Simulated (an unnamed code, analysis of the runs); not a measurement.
# Scatterers in a linear Nb chain, part 3 of 4

Aim: how strongly do single defects scatter electrons in this chain?

unnamed code; DFT PBE, plane waves, PAW; relaxation of a chain's period (the session's first sound run).

So far, transmission at the energy nearest the Fermi level, one spin: step 4 (transmission, defect one atom moved sideways, not relaxed) 3.87.

**5. Relaxing the junction, defect one Nb replaced by Zn**

This step: DFT PBE, plane waves, PAW; relaxation of a junction in a chain, ends held (unnamed code).

System of this step: linear Nb chain, one Nb replaced by Zn. The cell holds 12 atoms: 11 Nb and 1 Zn. Cell: a = 7.500 Å, b = 7.500 Å, c = 26.842 Å, α = 90.0°, β = 90.0°, γ = 90.0°. Regions: held atoms, 7 atoms (7 Nb); free atoms, 5 atoms (4 Nb and 1 Zn). Vacuum lies along a and b. The structure's axis is c.

5 atoms at the defect are free to relax, while 7 stay where the perfect chain has them, so that the ends still repeat as a lead.

input.yaml

```yaml
crystal:
  lattice:
    - [7.5, 0.0, 0.0]
    - [0.0, 7.5, 0.0]
    - [0.0, 0.0, 26.8415333975]
  atoms:
    - { symbol: Nb, position: [0.5, 0.5, 0.0] }
    - { symbol: Nb, position: [0.5, 0.5, 0.085680442] }
    - { symbol: Nb, position: [0.5, 0.5, 0.171360884] }
    - { symbol: Nb, position: [0.5, 0.5, 0.257041326] }
    - { symbol: Nb, position: [0.5, 0.5, 0.342721769] }
    - { symbol: Nb, position: [0.5, 0.5, 0.428402211] }
    - { symbol: Zn, position: [0.5, 0.5, 0.5] }
    - { symbol: Nb, position: [0.5, 0.5, 0.571597789] }
    - { symbol: Nb, position: [0.5, 0.5, 0.657278231] }
    - { symbol: Nb, position: [0.5, 0.5, 0.742958674] }
    - { symbol: Nb, position: [0.5, 0.5, 0.828639116] }
    - { symbol: Nb, position: [0.5, 0.5, 0.914319558] }
kpoints:
  mp_grid: { grid: [1, 1, 3] }
scf:
  occupations: { method: fermi_dirac, width: 0.05 }
hamiltonian:
  xc: pbe
relax:
  constraints: [{ sites: [0, 1, 2, 3, 9, 10, 11] }]
  f_tol: 0.03
  max_steps: 40
```

Launch:

```
dft run input.yaml --threads 4 --pin off --max-ram 8192MiB --backend cpu --events-out ev --progress --plain --runs-dir out
```

Numbers of over 12 decimals in the logs are rounded to 6 here.

Log:

```text
[...]
Crystal: 12 atoms, lattice volume = 1509.836 Å³
Basis set: ecut = 420 eV, 29561 PW (Γ), exchange–correlation on 108×108×360 points (8 copies of the dense FFT grid, shifted against one another)
Bands: 93, of which v1, the nominal top of the filled ones, is band 78 counted from 1 (77 counted from 0)
Symmetry: 16 space group operations
[...]
k-points: 2 of 3
[...]
SCF iter   1: F=—  HF=-53338.704050 eV  |F-HF|=—  |Δ(HF+E_count)|=         —  Δρ=1.15e-2  dr2=2.12e1  ethr=1.77e-3  ⟨swp⟩=9.0  Hψ=819  notcnv=0
[...]
SCF iter  10: F=-53338.455867 eV  HF=-53338.455868 eV  |F-HF|=9.60e-7  |Δ(HF+E_count)|=   1.89e-8  Δρ=8.78e-6  dr2=2.36e-6  ethr=1.45e-8  ⟨swp⟩=4.5  Hψ=536  notcnv=0
SCF 1 converged in 10 iterations: F = -53338.455867 eV  dr2 = 2.36e-6
[...]
relax step   1: F+E_penalty+E_count = -53338.45586748 eV  Δ(F+E_penalty+E_count) = +0.000e0 eV  max|allowed force component| = 1.463e1 eV/Å  Δτ_max = 0.0000 Å  (10 SCF iters, dr2 threshold 2.25e-5 eV, accepted)
[...]
SCF iter   1: F=—  HF=-53343.087145 eV  |F-HF|=—  |Δ(HF+E_count)|=         —  Δρ=1.26e-2  dr2=1.09e1  ethr=3.10e-3  ⟨swp⟩=6.5  Hψ=582  notcnv=0
[...]
SCF iter   9: F=-53342.418644 eV  HF=-53342.418658 eV  |F-HF|=1.43e-5  |Δ(HF+E_count)|=   7.04e-6  Δρ=2.08e-5  dr2=1.98e-5  ethr=6.45e-8  ⟨swp⟩=4.0  Hψ=596  notcnv=0
SCF 2 converged in 9 iterations: F = -53342.418644 eV  dr2 = 1.98e-5
[...]
relax step   2: F+E_penalty+E_count = -53342.41864413 eV  Δ(F+E_penalty+E_count) = -3.963e0 eV  max|allowed force component| = 6.177e0 eV/Å  Δτ_max = 0.1949 Å  (9 SCF iters, dr2 threshold 1.00e-4 eV, accepted)
SCF iter   1: F=—  HF=-53344.108360 eV  |F-HF|=—  |Δ(HF+E_count)|=         —  Δρ=1.49e-2  dr2=1.73e1  ethr=3.10e-3  ⟨swp⟩=4.0  Hψ=530  notcnv=0
[...]
SCF iter  10: F=-53342.762938 eV  HF=-53342.762960 eV  |F-HF|=2.19e-5  |Δ(HF+E_count)|=   7.94e-6  Δρ=2.41e-5  dr2=3.09e-5  ethr=6.45e-8  ⟨swp⟩=3.5  Hψ=565  notcnv=0
SCF 3 converged in 10 iterations: F = -53342.762938 eV  dr2 = 3.09e-5
[...]
relax step   3: F+E_penalty+E_count = -53342.76293793 eV  Δ(F+E_penalty+E_count) = -3.443e-1 eV  max|allowed force component| = 5.796e0 eV/Å  Δτ_max = 0.1523 Å  (10 SCF iters, dr2 threshold 1.00e-4 eV, accepted)
[...]
relax step   4: F+E_penalty+E_count = -53343.35830407 eV  Δ(F+E_penalty+E_count) = -5.954e-1 eV  max|allowed force component| = 8.354e-1 eV/Å  Δτ_max = 0.1155 Å  (9 SCF iters, dr2 threshold 1.00e-4 eV, accepted)
[...]
relax step   5: F+E_penalty+E_count = -53343.37771430 eV  Δ(F+E_penalty+E_count) = -1.941e-2 eV  max|allowed force component| = 2.678e-1 eV/Å  Δτ_max = 0.0194 Å  (6 SCF iters, dr2 threshold 4.36e-5 eV, accepted)
[...]
relax step   6: F+E_penalty+E_count = -53343.38001352 eV  Δ(F+E_penalty+E_count) = -2.299e-3 eV  max|allowed force component| = 3.251e-3 eV/Å  Δτ_max = 0.0095 Å  (6 SCF iters, dr2 threshold 4.48e-6 eV, accepted)
[...]
SCF iter   5: F=-53343.380015 eV  HF=-53343.380015 eV  |F-HF|=1.40e-8  |Δ(HF+E_count)|=   5.14e-9  Δρ=5.62e-7  dr2=1.61e-8  ethr=6.45e-11  ⟨swp⟩=5.0  Hψ=557  notcnv=0
SCF 7 converged in 5 iterations: F = -53343.380015 eV  dr2 = 1.61e-8
relax step   7: F+E_penalty+E_count = -53343.38001533 eV  Δ(F+E_penalty+E_count) = -1.812e-6 eV  max|allowed force component| = 1.885e-3 eV/Å  Δτ_max = 0.0000 Å  (5 SCF iters, accepted)
SCF converged after 5 iterations
Free energy (F): -53343.380015 eV
[...]
Internal energy: -53343.121709 eV  (E = F + TS)
E sigma→0 (E₀):  -53343.250862 eV
Entropy (-TS):   -0.258307 eV (-21.526 meV/atom)
Fermi energy:    -0.981363 eV
[...]
--- Forces (eV/Å), atoms counted from 1 ---
  atom   1  Nb     0.00000000    -0.00000000     0.00000000
  atom   2  Nb     0.00000000     0.00000000    -0.61313243
  atom   3  Nb     0.00000000     0.00000000     1.17509017
  atom   4  Nb     0.00000000     0.00000000    -4.03817459
  atom   5  Nb     0.00000000     0.00000000    -0.00024384
  atom   6  Nb     0.00000000     0.00000000     0.00188518
  atom   7  Zn     0.00000000     0.00000000     0.00000000
  atom   8  Nb     0.00000000     0.00000000    -0.00188518
  atom   9  Nb     0.00000000     0.00000000     0.00024384
  atom  10  Nb     0.00000000     0.00000000     4.03817459
  atom  11  Nb     0.00000000     0.00000000    -1.17509017
  atom  12  Nb     0.00000000     0.00000000     0.61313243
  max |Σ_I F_I| component: 8.88e-16 eV/Å
--- Relaxed structure (7 steps of the walk, 7 accepted, 0 SCFs on fresh bases) ---
  F+E_penalty+E_count = -53343.38001533 eV   max|allowed force component| = 1.885e-3 eV/Å
  atoms:
    - { symbol: Nb, position: [0.5, 0.5, 0.0] }
    - { symbol: Nb, position: [0.5, 0.5, 0.085680442] }
    - { symbol: Nb, position: [0.5, 0.5, 0.171360884] }
    - { symbol: Nb, position: [0.5, 0.5, 0.257041326] }
    - { symbol: Nb, position: [0.5, 0.5, 0.339819] }
    - { symbol: Nb, position: [0.5, 0.5, 0.414519] }
    - { symbol: Zn, position: [0.5, 0.5, 0.5] }
    - { symbol: Nb, position: [0.5, 0.5, 0.585481] }
    - { symbol: Nb, position: [0.5, 0.5, 0.660181] }
    - { symbol: Nb, position: [0.5, 0.5, 0.742958674] }
    - { symbol: Nb, position: [0.5, 0.5, 0.828639116] }
    - { symbol: Nb, position: [0.5, 0.5, 0.914320] }
```

Run time: 33 s. Hardware: 4 threads of Arm Neoverse V1, shared host; peak memory 1.8 GiB; 2.1 min of CPU time.

The steps of the relaxation:

```tsv
step	energy less that of the first step (eV)	largest force component (eV/Å)
1	0.0000	14.6262
2	-3.9628	6.1767
3	-4.3071	5.7958
4	-4.9024	0.8354
5	-4.9218	0.2678
6	-4.9241	0.0033
7	-4.9241	0.0019
```

The run keeps the 16 symmetry operations that it works with, so distortions that break them were not tested.

The atoms that moved most (Å):

```tsv
atom	dx	dy	dz	length
Nb8	0.000	0.000	0.373	0.373
Nb6	0.000	0.000	-0.373	0.373
Nb9	0.000	0.000	0.078	0.078
Nb5	0.000	0.000	-0.078	0.078
```

This step gave:

| Item | Value |
| --- | --- |
| energy at zero smearing | -53343.2509 eV |

The largest force component on a free atom ends at 0.002 eV/Å, under the limit of 0.03. Zn ends nearest to Nb at 2.29 Å and Nb at 2.29 Å.

**6. Transmission between the leads, defect one Nb replaced by Zn**

This step: DFT PBE, plane waves, PAW; transmission of a junction in a chain (unnamed code).

The transmission is computed for this geometry in the same way.

input.yaml

```yaml
crystal:
  lattice:
    - [7.5, 0.0, 0.0]
    - [0.0, 7.5, 0.0]
    - [0.0, 0.0, 26.8415333975]
  atoms:
    - { symbol: Nb, position: [0.5, 0.5, 0.0] }
    - { symbol: Nb, position: [0.5, 0.5, 0.085680442] }
    - { symbol: Nb, position: [0.5, 0.5, 0.171360884] }
    - { symbol: Nb, position: [0.5, 0.5, 0.257041326] }
    - { symbol: Nb, position: [0.5, 0.5, 0.3398190931] }
    - { symbol: Nb, position: [0.5, 0.5, 0.4145194919] }
    - { symbol: Zn, position: [0.5, 0.5, 0.5] }
    - { symbol: Nb, position: [0.5, 0.5, 0.5854805081] }
    - { symbol: Nb, position: [0.5, 0.5, 0.6601809069] }
    - { symbol: Nb, position: [0.5, 0.5, 0.742958674] }
    - { symbol: Nb, position: [0.5, 0.5, 0.828639116] }
    - { symbol: Nb, position: [0.5, 0.5, 0.914319558] }
kpoints:
  mp_grid: { grid: [1, 1, 5] }
scf:
  occupations: { method: fermi_dirac, width: 0.05 }
hamiltonian:
  xc: pbe
output:
  transmission:
    e_range: [-2, 2]
    de: 0.035
    kmesh: [1, 1]
    reduced_basis: true
    leads: [[11, 0]]
  dos: { projected: true, e_range: [-4, 3] }
  write_potential: true
  write_density: true
  volumetric_format: npy
```

Log:

```text
[...]
Crystal: 12 atoms, lattice volume = 1509.836 Å³
Basis set: ecut = 420 eV, 29561 PW (Γ)
Bands: 93, of which v1, the nominal top of the filled ones, is band 78 counted from 1 (77 counted from 0)
Symmetry: 16 space group operations
[...]
k-points: 3 of 5
[...]
SCF iter   1: F=—  HF=-53345.587966 eV  |F-HF|=—  |Δ(HF+E_count)|=         —  Δρ=2.14e-2  dr2=1.38e2  ethr=1.77e-3  ⟨swp⟩=12.0  Hψ=1267  notcnv=0
[...]
SCF iter  14: F=-53343.396946 eV  HF=-53343.396946 eV  |F-HF|=6.18e-10  |Δ(HF+E_count)|=   5.14e-9  Δρ=5.88e-7  dr2=1.16e-8  ethr=6.45e-11  ⟨swp⟩=10.0  Hψ=753  notcnv=0
SCF 1 converged in 14 iterations: F = -53343.396946 eV  dr2 = 1.16e-8
[...]
transmission: 34 of 204 steps passed
transmission: 68 of 204 steps passed
[...]
transmission: 204 of 204 steps passed
[...]
SCF converged after 14 iterations
Free energy (F): -53343.396946 eV
[...]
Internal energy: -53343.145018 eV  (E = F + TS)
E sigma→0 (E₀):  -53343.270982 eV
Entropy (-TS):   -0.251928 eV (-20.994 meV/atom)
Fermi energy:    -0.974943 eV
[...]
--- Band table (eV) ---
  k-point 0: bands = [... 74 lower, -1.2501, -1.2066, -1.1611, -0.9805, -0.9369, -0.8694, -0.6914, -0.6536, ... 11 higher]
  k-point 1: bands = [... 74 lower, -1.1756, -1.1664, -1.1598, -0.9829, -0.9385, -0.8480, -0.6888, -0.6517, ... 11 higher]
  k-point 2: bands = [... 74 lower, -1.0452, -1.0452, -0.9867, -0.9692, -0.9412, -0.6845, -0.6593, -0.6487, ... 11 higher]
--- Transmission ---
  basis      : 497 plane waves across, 34 finite elements along
  points     : 1, standing for a mesh of 1 x 1
[...]
filled         : 22.1 meV under the level at which it is neutral
    channels       : 6.000000e0 a spin
[...]
junction   : crystal 0 to crystal 0, 0.45 to 24.99 Å
    transmission   : 1.445934e0 a spin
[...]
conductance    : 1.9932e14 S/m² at 300 K (1.9934e14 on every other energy)
[...]
resistance     : 3.8071e-3 Ω µm² beyond half of each lead's own
```

The job ended after 48 s (4 threads; peak memory 2.3 GiB).

Numbers from this step:

| Item | Value |
| --- | --- |
| energy at zero smearing | -53343.2710 eV |
| transmission at the energy nearest the Fermi level, one spin | 1.446 |
| step of the lead's Hamiltonian | 24.2 meV |
| conductance of the junction | 1.447 G₀ |

Transmission, one spin against energy, zero at the Fermi level:

```tsv
energy (eV)	transmission, one spin
-2.000	0.689
-1.790	0.431
-1.615	0.162
-1.405	0.282
-1.195	0.512
-0.985	0.745
-0.810	0.954
-0.600	1.16
-0.390	1.30
-0.215	1.38
-0.005	1.45
0.205	1.50
0.415	1.57
0.590	1.67
0.800	1.88
1.010	2.25
1.185	2.64
1.290	2.75
1.395	2.62
1.605	1.84
1.815	1.23
```

Table of open channels of the lead, one spin by energy, zero at the Fermi level:

energy (eV), open channels of the lead, one spin and a bar from the least value:
```
    -2.00       3.00 
    -1.90       3.00 
    -1.79       3.00 
    -1.69       3.00 
    -1.58       3.00 
    -1.48       3.00 
    -1.37       4.00 ##########
    -1.23       4.00 ##########
    -1.12       4.00 ##########
    -1.02       4.00 ##########
    -0.92       4.00 ##########
    -0.81       4.00 ##########
    -0.70       4.00 ##########
    -0.60       4.00 ##########
    -0.49       4.00 ##########
    -0.39       5.00 ####################
    -0.28       6.00 ##############################
    -0.18       6.00 ##############################
    -0.07       6.00 ##############################
    -0.01       6.00 ##############################
     0.07       6.00 ##############################
     0.17       6.00 ##############################
     0.28       6.00 ##############################
     0.38       6.00 ##############################
     0.48       6.00 ##############################
     0.59       6.00 ##############################
     0.69       6.00 ##############################
     0.80       6.00 ##############################
     0.91       6.00 ##############################
     1.01       6.00 ##############################
     1.11       6.00 ##############################
     1.22       6.00 ##############################
     1.36       6.00 ##############################
     1.47       6.00 ##############################
     1.57       6.00 ##############################
     1.68       6.00 ##############################
     1.78       6.00 ##############################
     1.89       6.00 ##############################
     1.99       6.00 ##############################
```

Projected DOS an atom over height of the atomic layer and energy from the Fermi level. Layers: Nb Nb Nb Nb Nb Nb Zn Nb Nb Nb Nb Nb (hydrogen named only where alone); broadened by a Gaussian of 0.15 eV, since few k-points sample the long cell.

Values in states/eV, 22 rows by 12 columns, each cell a mean:
```
0.74 1.38 1.63 0.95 0.89 0.80 0.05 0.80 0.89 0.95 1.63 1.38
2.20 1.07 1.92 1.94 0.97 1.28 0.07 1.28 0.97 1.94 1.92 1.07
2.51 1.63 1.82 2.90 0.64 1.84 0.11 1.84 0.64 2.90 1.82 1.63
2.33 2.17 1.59 3.28 0.54 2.35 0.05 2.35 0.54 3.28 1.59 2.17
2.65 1.08 1.85 2.13 0.54 2.18 0.03 2.18 0.54 2.13 1.85 1.08
1.76 2.53 2.24 2.16 1.00 2.68 0.05 2.68 1.00 2.16 2.24 2.53
2.57 4.40 2.47 3.33 2.58 3.80 0.09 3.80 2.58 3.33 2.47 4.40
2.93 2.92 2.74 3.97 3.23 3.40 0.05 3.40 3.23 3.97 2.74 2.92
1.39 0.84 1.34 1.55 1.10 1.27 0.04 1.27 1.10 1.55 1.34 0.84
2.24 0.96 1.97 1.58 0.78 1.53 0.07 1.53 0.78 1.58 1.97 0.96
1.78 1.08 1.83 1.31 0.75 1.27 0.03 1.27 0.75 1.31 1.83 1.08
1.17 1.37 1.49 1.00 0.91 0.65 0.03 0.65 0.91 1.00 1.49 1.37
0.59 1.70 2.07 0.63 1.07 1.13 0.08 1.13 1.07 0.63 2.07 1.70
0.51 1.13 1.24 0.40 1.01 1.06 0.10 1.06 1.01 0.40 1.24 1.13
1.50 1.15 0.46 0.29 0.80 0.65 0.09 0.65 0.80 0.29 0.46 1.15
2.27 1.73 0.78 0.62 1.21 0.93 0.16 0.93 1.21 0.62 0.78 1.73
0.83 0.86 1.09 1.79 2.23 1.31 0.11 1.31 2.23 1.79 1.09 0.86
1.06 1.19 1.62 2.57 3.02 1.75 0.11 1.75 3.02 2.57 1.62 1.19
0.51 0.52 0.56 0.68 0.73 0.44 0.04 0.44 0.73 0.68 0.56 0.52
0.04 0.04 0.03 0.03 0.03 0.02 0.00 0.02 0.03 0.03 0.03 0.04
0.00 0.00 0.00 0.00 0.00 0.00 0.00 0.00 0.00 0.00 0.00 0.00
0.00 0.00 0.00 0.00 0.00 0.00 0.00 0.00 0.00 0.00 0.00 0.00
```
Columns: height of the atomic layer (Å) from 0 to 24.5 (not evenly spaced); rows upwards: energy from the Fermi level (eV) from -3.98 to 1.47.

The conductance is 1.45 G₀, with 6 channels a spin open in the lead. The lead's Hamiltonian steps by 24.2 meV, which the program lets pass, though it counts in the error estimate.

**7. Landauer integrals**

This step: Landauer integrals over the computed T(E), interpolated linearly between its energies (analysis of the runs above).

Conductance and thermopower are moments of T(E) over the thermal window; sliding the window along E stands for a gate that leaves T(E) rigid.

This step gave:

| Quantity | Value |
| --- | --- |
| conductance at 300 K, interpolated from T(E) | 1.447 G₀ |
| thermopower at 300 K | -1.436 μV/K |
| Lorenz number over L0 | 0.9986 |

T(E) held rigid; rough near sharp steps of T(E). Conductance at 300 K against shift of the leads' level:

```tsv
shift of the leads' level (eV)	conductance at 300 K (G₀)
-1.65	0.213
-1.55	0.129
-1.45	0.194
-1.40	0.278
-1.30	0.405
-1.20	0.507
-1.10	0.613
-1.05	0.669
-0.95	0.787
-0.85	0.906
-0.75	1.02
-0.65	1.11
-0.60	1.16
-0.50	1.23
-0.40	1.29
-0.30	1.34
-0.20	1.38
-0.15	1.40
-0.05	1.43
0.05	1.46
0.15	1.49
0.20	1.50
0.30	1.53
0.40	1.57
0.50	1.62
0.60	1.68
0.65	1.72
0.75	1.82
0.85	1.96
0.95	2.13
1.05	2.34
1.10	2.45
1.20	2.65
1.30	2.72
1.40	2.58
1.45	2.43
1.55	2.06
1.65	1.69
```

T(E) held rigid; rough near sharp steps of T(E). Table of thermopower at 300 K by shift of the leads' level:

```tsv
shift of the leads' level (eV)	thermopower at 300 K (μV/K)
-1.6	38.3
-1.4	-40.2
-1.2	-14.8
-1.0	-11.9
-0.8	-8.45
-0.6	-5.11
-0.4	-3.14
-0.2	-2.00
0.0	-1.44
0.2	-1.38
0.4	-1.96
0.6	-3.26
0.8	-5.23
1.0	-6.93
1.2	-4.09
1.4	6.97
1.6	14.5
```

The two levels move by half the bias each and T(E) is held rigid. Table of current from the zero-bias T(E) by bias:

```tsv
bias (V)	current from the zero-bias T(E) (μA)
0.000	0
0.100	11.2
0.200	22.4
0.300	33.6
0.400	44.8
0.500	55.9
0.600	67.1
0.700	78.2
0.800	89.3
0.900	100
1.000	111
1.100	122
1.200	133
1.300	144
1.400	155
1.500	166
1.600	177
1.700	188
1.800	200
1.900	211
2.000	222
```

By hand, Mott's formula: S = −(π²k²T/3e) d ln T/dE, and π²k²T/3e = 7.33 μV/K × eV at 300 K. The computed T is 1.43 at -0.075 eV and 1.46 at +0.065 eV, so d ln T/dE ≈ 0.196 per eV and S ≈ -1.44 μV/K, against -1.44 from the integrals.

The thermopower is -1.44 μV/K. The Lorenz ratio is 1.00, where the Wiedemann-Franz law gives 1. Moving the level by up to 0.1 eV either way gives -1.7 to -1.3 μV/K.

(Part 3 of 4 ends here.)

[Logs are printed without paths, hosts, clocks, repeated set-up lines and the standing remarks that a program may print on its own settings, such as how far it seeks lower states.]

[Hosts, paths, dates, database ids (printed as entryN), source tags and the programs' standing remarks are cut or masked in the printed files.]
